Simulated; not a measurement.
# Simulated STM of Cr monolayer on Be(0001), started ferromagnetic

Aim: Tersoff-Hamann images and vacuum spectra of Cr monolayer on Be(0001), started ferromagnetic.

Calculated with an electronic-structure code; plane-wave DFT, PBE, built-in PAW, in the first sound run; inputs show where later runs differ.

## (1) The structure

The cell holds 10 atoms: 8 Be and 2 Cr. Its edges and angles: a = 4.580 Å, b = 2.290 Å, c = 24.177 Å, α = 90.0°, β = 90.0°, γ = 60.0°. Vacuum lies along c.

Coordinates:

```cif
data_structure
_symmetry_space_group_name_H-M 'P 1'
_symmetry_Int_Tables_number 1
_cell_length_a 4.5800
_cell_length_b 2.2900
_cell_length_c 24.1769
_cell_angle_alpha 90.000
_cell_angle_beta 90.000
_cell_angle_gamma 60.000
_cell_volume 219.60
loop_
_atom_site_label
_atom_site_type_symbol
_atom_site_fract_x
_atom_site_fract_y
_atom_site_fract_z
_atom_site_occupancy
Be1 Be 0.00000 0.00000 0.35158 1
Be2 Be 0.50000 0.00000 0.35158 1
Be3 Be 0.33333 0.66667 0.42579 1
Be4 Be 0.83333 0.66667 0.42579 1
Be5 Be 0.00000 0.00000 0.50000 1
Be6 Be 0.50000 0.00000 0.50000 1
Be7 Be 0.33333 0.66667 0.57421 1
Be8 Be 0.83333 0.66667 0.57421 1
Cr9 Cr 0.00000 0.00000 0.64842 1
Cr10 Cr 0.50000 0.00000 0.64842 1
```

## (2) Relaxing the slab

The structure is relaxed first, because levels and dipoles at a surface follow the positions of the outer atoms.

File input.yaml:

```yaml
crystal:
  lattice:
    - [4.58, 0.0, 0.0]
    - [1.145, 1.9831981747, 0.0]
    - [0.0, 0.0, 24.17686]
  atoms:
    - { symbol: Be, position: [0.0, 0.0, 0.3515758457] }
    - { symbol: Be, position: [0.5, 0.0, 0.3515758457] }
    - { symbol: Be, position: [0.33333333, 0.66666667, 0.4257879228] }
    - { symbol: Be, position: [0.83333333, 0.66666667, 0.4257879228] }
    - { symbol: Be, position: [0.0, 0.0, 0.5] }
    - { symbol: Be, position: [0.5, 0.0, 0.5] }
    - { symbol: Be, position: [0.33333333, 0.66666667, 0.5742120772] }
    - { symbol: Be, position: [0.83333333, 0.66666667, 0.5742120772] }
    - { symbol: Cr, position: [0.0, 0.0, 0.6484241543], spin: 3.0 }
    - { symbol: Cr, position: [0.5, 0.0, 0.6484241543], spin: 3.0 }
magnetization:
  spin_polarized: true
kpoints:
  mp_grid: { grid: [7, 14, 1] }
hamiltonian:
  xc: pbe
scf:
  occupations: { method: fermi_dirac, width: 0.1 }
  convergence: { dr2_threshold: 1.0e-08 }
efield:
  axis: 3
  dipole_correction: true
  ramp_position: 0.97
  ramp_width: 0.06
relax:
  f_tol: 0.015
  max_steps: 90
  constraints: [{ sites: [0, 1, 2, 3] }]
output:
  write_potential: true
  write_density: true
  volumetric_format: npy
```

The run is started by

```sh
$ dft run input.yaml --threads 2 --pin off --max-ram 3072MiB --backend cpu --events-out ev --progress --plain --runs-dir out
```

Numbers of over 12 decimals in the logs are rounded to 6 here.

The log of the run:

```text
Engine: dft, aarch64-unknown-linux-gnu
Pseudopotentials: kind: paw
Pseudopotential: Be, paw, valence charge 2, recommended cutoff 420 eV (normal), Be.paw
Pseudopotential: Cr, paw, valence charge 14, recommended cutoff 420 eV (normal), Cr.paw
Functional definition: PBE
  parameter kappa = 0.804
  parameter beta = 0.066725
  exchange = pbe_x(kappa = kappa, mu = beta*pi^2/3)
  correlation = pbe_c(beta = beta)
Crystal: 10 atoms, lattice volume = 219.600 Å³
Basis set: ecut = 420 eV, 4315 PW (Γ), exchange–correlation on 64×32×324 points (8 copies of the dense FFT grid, shifted against one another)
Bands: 35, of which v1, the nominal top of the filled ones, is band 22 counted from 1 (21 counted from 0)
Symmetry: 4 space group operations
k-points: 32 of 98 (time reversal used)
Non-local potential: Be, projectors of the file, l = 0: 2, l = 1: 2, l = 2: 1
Non-local potential: Cr, projectors of the file, l = 0: 3, l = 1: 2, l = 2: 3, l = 3: 1
PAW form: soft (Blöchl's): semilocal exchange-correlation on the pseudo side does not see the compensation charge
PAW one-centre angular grid: Be, 110 points (default); XC on 64 Gauss nodes
PAW one-centre angular grid: Cr, 590 points (default); XC on 64 Gauss nodes
Initial density: superposition of atomic densities (neutral atoms: chi_scale 0, normalization atom)
Starting moments: Σ|m| = 6 μB on 2 of 10 sites
Initial wavefunctions: pseudopotential atomic-orbital guess
Functional: x = pbe(κ = 0.804, μ = 0.219515), c = pbe(β = 0.066725)
SCF iter   1: F=—  HF=-7497.703223 eV  |F-HF|=—  |Δ(HF+E_count)|=         —  Δρ=6.75e-2 (↑6.75e-2 ↓2.33e-2)  dr2=6.17e1  dr2_m=1.79e0  M=3.747 μB ∫|m|=4.178 μB  β_m=0.80  ethr=3.10e-3  p=0.000 e·Å  D=1.89e-7 V/Å  ΔV_dip=-0.00 eV  dr2_dipole=1.23e1  V_vac-E_F(+/−)=8.18/8.18 eV  ⟨swp⟩=15.0  Hψ=18987  notcnv=0  defer=3
Mixer restart at iter 1: flushing history
efield: sawtooth ramp at fractional position 0.9700 (set: `efield.ramp_position`, or a place that a band, a saddle search or an elastic batch's reference lends), width 0.0600; the density the first Hamiltonian is built on has a dipole p = 0.000 e·Å; the dipole correction subtracts the counter field D = 1.89e-7 V/Å, which shifts the + side's vacuum level by -0.00 eV against the − side's; the planar-averaged density in the ramp window peaks in size at 8.5e-6 e/Å³
preconditioner: auto → LDOS  [metal: Δε(μ)=0.067 eV  Ē_g=7.662 eV  σ=0.100 eV  W_gap=0.16  n_scr=38 (ndim 8)  ℏωp=13.3 eV  f_vac=0.512  D(μ)=2.89/eV (n_scr^D=10)]
spin=Collinear: LDOS preconditioning applied to the charge; magnetization (m = ρ↑ − ρ↓) channel mixes plain (no charge-response kernel on spin).
SCF iter   2: F=—  HF=-7493.163614 eV  |F-HF|=—  |Δ(HF+E_count)|=    4.54e0  Δρ=3.06e-2 (↑3.06e-2 ↓1.72e-2)  dr2=1.85e1  dr2_m=1.48e-1  M=3.362 μB ∫|m|=3.887 μB  β_m=0.41  ethr=3.10e-3  p=0.039 e·Å  D=3.22e-2 V/Å  ΔV_dip=-0.78 eV  dr2_dipole=3.83e0  V_vac-E_F(+/−)=6.17/6.95 eV  ⟨swp⟩=4.1  Hψ=5508  notcnv=0  defer=133
density mixer auto → msr1: a metal under ldos (density of states about μ 1.40 of a free-electron gas's, 38 screened modes)
SCF iter   3: F=—  HF=-7492.216472 eV  |F-HF|=—  |Δ(HF+E_count)|=   9.47e-1  Δρ=7.16e-3 (↑5.15e-3 ↓7.16e-3)  dr2=4.45e-1  dr2_m=2.35e-2  M=2.534 μB ∫|m|=3.020 μB  β_m=0.57  ethr=3.10e-3  p=0.057 e·Å  D=4.71e-2 V/Å  ΔV_dip=-1.14 eV  dr2_dipole=9.21e-2  V_vac-E_F(+/−)=4.56/5.70 eV  ⟨swp⟩=4.5  Hψ=5113  notcnv=0  defer=144
SCF iter   4: F=—  HF=-7492.719815 eV  |F-HF|=—  |Δ(HF+E_count)|=   5.03e-1  Δρ=8.56e-3 (↑8.56e-3 ↓6.47e-3)  dr2=5.71e-2  dr2_m=1.02e-1  M=2.074 μB ∫|m|=2.492 μB  β_m=0.79  ethr=1.01e-3  p=0.007 e·Å  D=6.09e-3 V/Å  ΔV_dip=-0.15 eV  dr2_dipole=1.77e-5  V_vac-E_F(+/−)=5.36/5.51 eV  ⟨swp⟩=3.3  Hψ=3950  notcnv=0  defer=166
SCF iter   5: F=—  HF=-7493.879515 eV  |F-HF|=—  |Δ(HF+E_count)|=         —  Δρ=2.69e-2 (↑2.69e-2 ↓2.32e-2)  dr2=3.03e-1  dr2_m=1.25e0  M=0.346 μB ∫|m|=0.525 μB  β_m=1.00  ethr=1.30e-4  p=0.003 e·Å  D=2.23e-3 V/Å  ΔV_dip=-0.05 eV  dr2_dipole=1.39e-1  V_vac-E_F(+/−)=5.45/5.50 eV  ⟨swp⟩=3.0  Hψ=4756  notcnv=0  defer=168  κ⁻¹=1.6e-3(r=3)
SCF iter   6: F=—  HF=-7493.649701 eV  |F-HF|=—  |Δ(HF+E_count)|=   2.30e-1  Δρ=9.40e-3 (↑3.77e-3 ↓9.40e-3)  dr2=8.98e-1  dr2_m=5.22e-2  M=0.196 μB ∫|m|=0.291 μB  β_m=0.79  ethr=1.14e-4  p=-0.010 e·Å  D=-8.60e-3 V/Å  ΔV_dip=0.21 eV  dr2_dipole=2.04e-1  V_vac-E_F(+/−)=5.62/5.42 eV  ⟨swp⟩=3.0  Hψ=5044  notcnv=0  defer=162
SCF iter   7: F=—  HF=-7493.609729 eV  |F-HF|=—  |Δ(HF+E_count)|=   4.00e-2  Δρ=5.09e-3 (↑5.09e-3 ↓3.17e-3)  dr2=3.31e-1  dr2_m=2.50e-2  M=0.132 μB ∫|m|=0.201 μB  β_m=0.66  ethr=1.14e-4  p=0.023 e·Å  D=1.87e-2 V/Å  ΔV_dip=-0.45 eV  dr2_dipole=1.80e-1  V_vac-E_F(+/−)=4.90/5.35 eV  ⟨swp⟩=3.1  Hψ=5195  notcnv=0  defer=158
SCF iter   8: F=—  HF=-7493.586572 eV  |F-HF|=—  |Δ(HF+E_count)|=   2.32e-2  Δρ=2.09e-3 (↑8.62e-4 ↓2.09e-3)  dr2=1.58e-1  dr2_m=1.55e-3  M=0.039 μB ∫|m|=0.080 μB  β_m=0.64  ethr=1.14e-4  p=0.003 e·Å  D=2.28e-3 V/Å  ΔV_dip=-0.06 eV  dr2_dipole=8.20e-2  V_vac-E_F(+/−)=5.27/5.32 eV  ⟨swp⟩=2.5  Hψ=4489  notcnv=0  defer=158
SCF iter   9: F=—  HF=-7493.581089 eV  |F-HF|=—  |Δ(HF+E_count)|=   5.48e-3  Δρ=9.24e-4 (↑4.77e-4 ↓9.24e-4)  dr2=2.36e-2  dr2_m=6.29e-4  M=0.024 μB ∫|m|=0.050 μB  β_m=0.82  ethr=1.14e-4  p=-0.006 e·Å  D=-5.22e-3 V/Å  ΔV_dip=0.13 eV  dr2_dipole=1.29e-2  V_vac-E_F(+/−)=5.46/5.34 eV  ⟨swp⟩=1.3  Hψ=2332  notcnv=0  defer=158
SCF iter  10: F=—  HF=-7493.580331 eV  |F-HF|=—  |Δ(HF+E_count)|=   7.58e-4  Δρ=3.78e-4 (↑2.50e-4 ↓3.78e-4)  dr2=5.41e-3  dr2_m=1.84e-5  M=-0.002 μB ∫|m|=0.005 μB  β_m=0.69  ethr=5.37e-5  p=-0.022 e·Å  D=-1.85e-2 V/Å  ΔV_dip=0.45 eV  dr2_dipole=2.00e-3  V_vac-E_F(+/−)=5.78/5.33 eV  ⟨swp⟩=2.1  Hψ=2814  notcnv=0  defer=158
SCF iter  11: F=—  HF=-7493.580027 eV  |F-HF|=—  |Δ(HF+E_count)|=   3.04e-4  Δρ=8.99e-5 (↑8.34e-5 ↓8.99e-5)  dr2=3.82e-4  dr2_m=2.76e-6  M=-0.000 μB ∫|m|=0.002 μB  β_m=0.71  ethr=1.23e-5  p=-0.021 e·Å  D=-1.70e-2 V/Å  ΔV_dip=0.41 eV  dr2_dipole=1.69e-4  V_vac-E_F(+/−)=5.75/5.34 eV  ⟨swp⟩=1.8  Hψ=2862  notcnv=0  defer=156
SCF iter  12: F=—  HF=-7493.579996 eV  |F-HF|=—  |Δ(HF+E_count)|=   3.09e-5  Δρ=2.54e-5 (↑2.30e-5 ↓2.54e-5)  dr2=7.52e-6  dr2_m=7.33e-7  M=0.001 μB ∫|m|=0.002 μB  β_m=0.81  ethr=8.69e-7  p=-0.020 e·Å  D=-1.63e-2 V/Å  ΔV_dip=0.39 eV  dr2_dipole=3.32e-6  V_vac-E_F(+/−)=5.73/5.34 eV  ⟨swp⟩=1.8  Hψ=2823  notcnv=0  defer=156
[...]
density mixer auto → msr1: a metal under ldos (density of states about μ 1.39 of a free-electron gas's, 38 screened modes)
SCF iter   3: F=—  HF=-7493.913456 eV  |F-HF|=—  |Δ(HF+E_count)|=   2.45e-4  Δρ=9.98e-5 (↑9.98e-5 ↓9.93e-5)  dr2=4.53e-5  dr2_m=1.77e-5  M=0.000 μB ∫|m|=0.001 μB  β_m=0.60  ethr=3.55e-7  p=-0.020 e·Å  D=-1.68e-2 V/Å  ΔV_dip=0.41 eV  dr2_dipole=1.35e-5  V_vac-E_F(+/−)=5.70/5.30 eV  ⟨swp⟩=2.1  Hψ=3521  notcnv=0  defer=144
SCF iter   4: F=—  HF=-7493.913462 eV  |F-HF|=—  |Δ(HF+E_count)|=   6.02e-6  Δρ=2.35e-5 (↑2.35e-5 ↓2.10e-5)  dr2=4.24e-6  dr2_m=8.56e-7  M=0.000 μB ∫|m|=0.000 μB  β_m=0.63  ethr=1.03e-7  p=-0.020 e·Å  D=-1.68e-2 V/Å  ΔV_dip=0.41 eV  dr2_dipole=1.69e-6  V_vac-E_F(+/−)=5.70/5.30 eV  ⟨swp⟩=1.8  Hψ=2711  notcnv=0  defer=144
SCF iter   5: F=—  HF=-7493.913463 eV  |F-HF|=—  |Δ(HF+E_count)|=   1.07e-6  Δρ=5.05e-6 (↑4.21e-6 ↓5.05e-6)  dr2=1.38e-7  dr2_m=2.61e-8  M=0.000 μB ∫|m|=0.000 μB  β_m=0.61  ethr=9.65e-9  p=-0.020 e·Å  D=-1.68e-2 V/Å  ΔV_dip=0.41 eV  dr2_dipole=4.44e-9  V_vac-E_F(+/−)=5.70/5.30 eV  ⟨swp⟩=2.1  Hψ=3097  notcnv=0  defer=144
SCF iter   6: F=—  HF=-7493.913463 eV  |F-HF|=—  |Δ(HF+E_count)|=   1.10e-7  Δρ=2.55e-6 (↑2.48e-6 ↓2.55e-6)  dr2=1.38e-8  dr2_m=7.82e-9  M=0.000 μB ∫|m|=0.000 μB  β_m=0.74  ethr=3.13e-10  p=-0.020 e·Å  D=-1.68e-2 V/Å  ΔV_dip=0.41 eV  dr2_dipole=2.57e-9  V_vac-E_F(+/−)=5.70/5.30 eV  ⟨swp⟩=2.9  Hψ=4197  notcnv=0  defer=144
SCF iter   7: F=—  HF=-7493.913463 eV  |F-HF|=—  |Δ(HF+E_count)|=   9.10e-8  Δρ=9.11e-7 (↑6.13e-7 ↓9.11e-7)  dr2=1.13e-8  dr2_m=4.65e-10  M=0.000 μB ∫|m|=0.000 μB  β_m=0.65  ethr=3.14e-11  p=-0.020 e·Å  D=-1.68e-2 V/Å  ΔV_dip=0.41 eV  dr2_dipole=4.10e-9  V_vac-E_F(+/−)=5.70/5.30 eV  ⟨swp⟩=3.2  Hψ=4244  notcnv=0  defer=144
iter 8 did not close the SCF: its close was put off for a magnetic moment that had not settled (scf_convergence_deferred on its scf_iter line)
SCF iter   8: F=-7493.913463 eV  HF=-7493.913463 eV  |F-HF|=3.14e-9  |Δ(HF+E_count)|=   7.66e-9  Δρ=3.29e-7 (↑2.17e-7 ↓3.29e-7)  dr2=3.44e-9  dr2_m=4.77e-11  M=0.000 μB ∫|m|=0.000 μB  β_m=0.76  ethr=2.27e-11  p=-0.020 e·Å  D=-1.68e-2 V/Å  ΔV_dip=0.41 eV  dr2_dipole=1.30e-9  V_vac-E_F(+/−)=5.70/5.30 eV  ⟨swp⟩=7.0  Hψ=12005  notcnv=0
SCF iter   9: F=-7493.913463 eV  HF=-7493.913463 eV  |F-HF|=1.03e-9  |Δ(HF+E_count)|=   1.42e-9  Δρ=1.54e-7 (↑1.54e-7 ↓6.98e-8)  dr2=8.28e-10  dr2_m=8.63e-12  M=0.000 μB ∫|m|=0.000 μB  ethr=7.83e-12  p=-0.020 e·Å  D=-1.68e-2 V/Å  ΔV_dip=0.41 eV  dr2_dipole=3.22e-10  V_vac-E_F(+/−)=5.70/5.30 eV  ⟨swp⟩=6.4  Hψ=10598  notcnv=0
the starting moments were not kept: the SCF closed with an absolute magnetisation of 1.0e-5 μB, where they sum to 6 μB in size (2 sites). That is at most 0.1 of that sum. Measured as dr2_m measures the in/out step, that magnetisation stands 2.9e-11 eV from none, at or under the dr2_threshold of 1.0e-8 eV: it is no larger than a step whose dr2_m would equal this threshold.
SCF 5 converged in 9 iterations: F = -7493.913463 eV  dr2 = 8.28e-10
relax step   5: F+E_penalty+E_count = -7493.91346332 eV  Δ(F+E_penalty+E_count) = -1.125e-4 eV  max|allowed force component| = 5.826e-4 eV/Å  Δτ_max = 0.0055 Å  (9 SCF iters, accepted)
NSCF: frozen V_eff on 32 k-points
the band table was solved once a step of the walk had ended and its energy, with any forces and stress, was formed, with the checks that follow a solve (13209 applications of the Hamiltonian). They found nothing against the state; the energy, forces and stress were not computed again (output.eigenvalues in the input reference)
WARN: The input density's exchange-correlation potential varies sharply where the density is thin. Do not read a vacuum level from v_tot or v_xc, or from such a field of the output density. On a cell that repeats whose density bears no net charge and no dipole along the vacuum's axis use v_es (v_loc + v_h of the components); under efield.dipole_correction with no amplitude use v_es + v_field, which holds any external [...]
SCF converged after 9 iterations
Magnetization: 0.0000 μB (22.0000 up, 22.0000 down)
Absolute magnetization: 0.0000 μB (∫|ρ↑−ρ↓|, with the PAW one-centre terms)
Spin contamination: 0.0000 ħ² per cell (⟨S²⟩ above its minimum at these occupations)
Per-site moments (μB) at R_I (Å): [(-4.1722380708586236e-8, 0.919351), (-4.172238070858621e-8, 0.919351), (-2.6809358120920147e-8, 0.919351), (-2.680935812092015e-8, 0.919351), (-7.14998974496274e-8, 0.924382), (-7.149989744962742e-8, 0.924382), (-1.3014100661730863e-7, 0.929689), (-1.3014100661730866e-7, 0.929689), (3.5291818040050882e-6, 0.944625), (3.5291818040050882e-6, 0.944625)]
Free energy (F): -7493.913463 eV
Harris-Foulkes:  -7493.913463 eV  (|F-HF|=1.03e-9)
Internal energy: -7493.792958 eV  (E = F + TS)
E sigma→0 (E₀):  -7493.853211 eV
Entropy (-TS):   -0.120505 eV (-12.051 meV/atom)
Fermi energy:    1.008030 eV
Dipole field:    D = -0.016745 V/Å  (p = -0.020321 e·Å, saw-weighted, corrected)
Work function:   Φ+ = 5.7018 eV   Φ− = 5.2969 eV
Levels:          The Fermi level and band energies are counted from a zero that moves with the ramp; work functions are not
--- Per-component energies (eV) ---
  E_band       = -847.990067
  E_kinetic    = 854.339797
  E_local      = -38710.119069  (includes V_loc(G=0)·N_el)
  E_nonlocal   = 200.337762
  E_hartree    = 18912.745713
  E_xc         = -434.989948
  E_vxc        = -519.429667  (∫ρ·V_xc dr)
  E_paw        = -2872.029574  (= ΣΔE_a)
  E_vpaw       = -500.186537  (= ΣTr[D̂ρ^β])
  E_aug_tail   = 0.000665  (compensation charges beyond the density's cutoff)
  E_efield     = 0.000170  (sawtooth field / dipole correction)
  E_vefield    = 1.568715  (∫n·V_field dr)
  E_ewald      = 14555.921526
  E_smearing   = -0.120505  (= −TS)
  E_closure    = 0.000000  (closes the sum)
  Σ components = -7493.913463   (vs F -7493.913463, Δ=0.00e0)
--- Forces (eV/Å), atoms counted from 1 ---
  atom   1  Be    -0.00000000     0.00000000    -0.10619352
  atom   2  Be    -0.00000000     0.00000000    -0.10619352
  atom   3  Be     0.00000018    -0.00000010     0.10628351
  atom   4  Be     0.00000018    -0.00000010     0.10628351
  atom   5  Be     0.00000002    -0.00000001    -0.00058260
  atom   6  Be     0.00000002    -0.00000001    -0.00058260
  atom   7  Be    -0.00000004     0.00000002     0.00017156
  atom   8  Be    -0.00000004     0.00000002     0.00017156
  atom   9  Cr    -0.00000017     0.00000010     0.00031646
  atom  10  Cr    -0.00000017     0.00000010     0.00031646
  max |Σ_I F_I| component: 9.16e-6 eV/Å
--- Band table (eV; the first three rows and the last of 64) ---
  k-point 0 ↑: bands = [... 18 lower, -1.4429, -0.8967, 0.1861, 0.7395, 0.7395, 2.0118, 2.4377, 3.1522, ... 9 higher]
  k-point 1 ↑: bands = [... 18 lower, -1.2482, -0.6248, 0.1842, 0.5812, 0.9155, 1.9975, 2.2113, 2.8935, ... 9 higher]
  k-point 2 ↑: bands = [... 18 lower, -0.7929, 0.1281, 0.1493, 0.2272, 1.4230, 1.5775, 1.7385, 2.2963, ... 9 higher]
  k-point 31 ↓: bands = [... 18 lower, -0.1632, -0.1632, 0.1075, 0.1075, 0.6381, 0.6381, 2.7348, 2.7348, ... 9 higher]
--- Relaxed structure (5 steps of the walk, 5 accepted, 0 SCFs on fresh bases) ---
  F+E_penalty+E_count = -7493.91346332 eV   max|allowed force component| = 5.826e-4 eV/Å
  atoms:
    - { symbol: Be, position: [0.0, 0.0, 0.351576] }
    - { symbol: Be, position: [0.5, 0, 0.351576] }
    - { symbol: Be, position: [0.33333333, 0.66666667, 0.425788] }
    - { symbol: Be, position: [0.83333333, 0.66666667, 0.425788] }
    - { symbol: Be, position: [2.0174278351797666e-8, -2.0174278351797663e-8, 0.500626] }
    - { symbol: Be, position: [0.500000, -2.017427835179767e-8, 0.500626] }
    - { symbol: Be, position: [0.333333, 0.666667, 0.576121] }
    - { symbol: Be, position: [0.833333, 0.666667, 0.576121] }
    - { symbol: Cr, position: [7.142731484271472e-8, -7.142731484271473e-8, 0.659203] }
    - { symbol: Cr, position: [0.500000, -7.142731484271473e-8, 0.659203] }
```

It took 5.1 min on 2 threads of Arm Neoverse N1, shared host; peak memory 0.7 GiB.

Step by step:

| step | energy less that of the first step (eV) | largest force component (eV/Å) |
| --- | --- | --- |
| 1 | 0.0000 | 1.7022 |
| 2 | -0.2601 | 0.7164 |
| 3 | -0.3319 | 0.1116 |
| 4 | -0.3334 | 0.0274 |
| 5 | -0.3335 | 0.0006 |

Forces are held to the 4 operations that the run works with; a distortion that breaks them can't arise in this run.

The atoms that moved most (Å):

| atom | dx | dy | dz | length |
| --- | --- | --- | --- | --- |
| Cr10 | 0.000 | 0.000 | 0.261 | 0.261 |
| Cr9 | 0.000 | 0.000 | 0.261 | 0.261 |
| Be7 | 0.000 | 0.000 | 0.046 | 0.046 |
| Be8 | 0.000 | 0.000 | 0.046 | 0.046 |
| Be5 | 0.000 | 0.000 | 0.015 | 0.015 |
| Be6 | 0.000 | 0.000 | 0.015 | 0.015 |

Numbers from this step:

| Property | Result |
| --- | --- |
| energy at zero smearing | -7493.8532 eV |
| work function, upper face | 5.702 eV |
| work function, lower face | 5.297 eV |
| dipole along the normal | -0.02032 e·Å |
| step between the vacuum levels | 0.4048 eV |

The relaxation took 5 steps and lowered the energy by 0.33 eV; the largest force on the free atoms ends at 5.8e-4 eV/Å.

The work function of the upper face is 5.70 eV.

[end of part 1 of 3]

[Logs are printed without paths, hosts, clocks, repeated set-up lines and the standing remarks that a program may print on its own settings, such as how far it seeks lower states.]

[Hosts, paths, dates, database ids (printed as entryN), source tags and the programs' standing remarks are cut or masked in the printed files.]
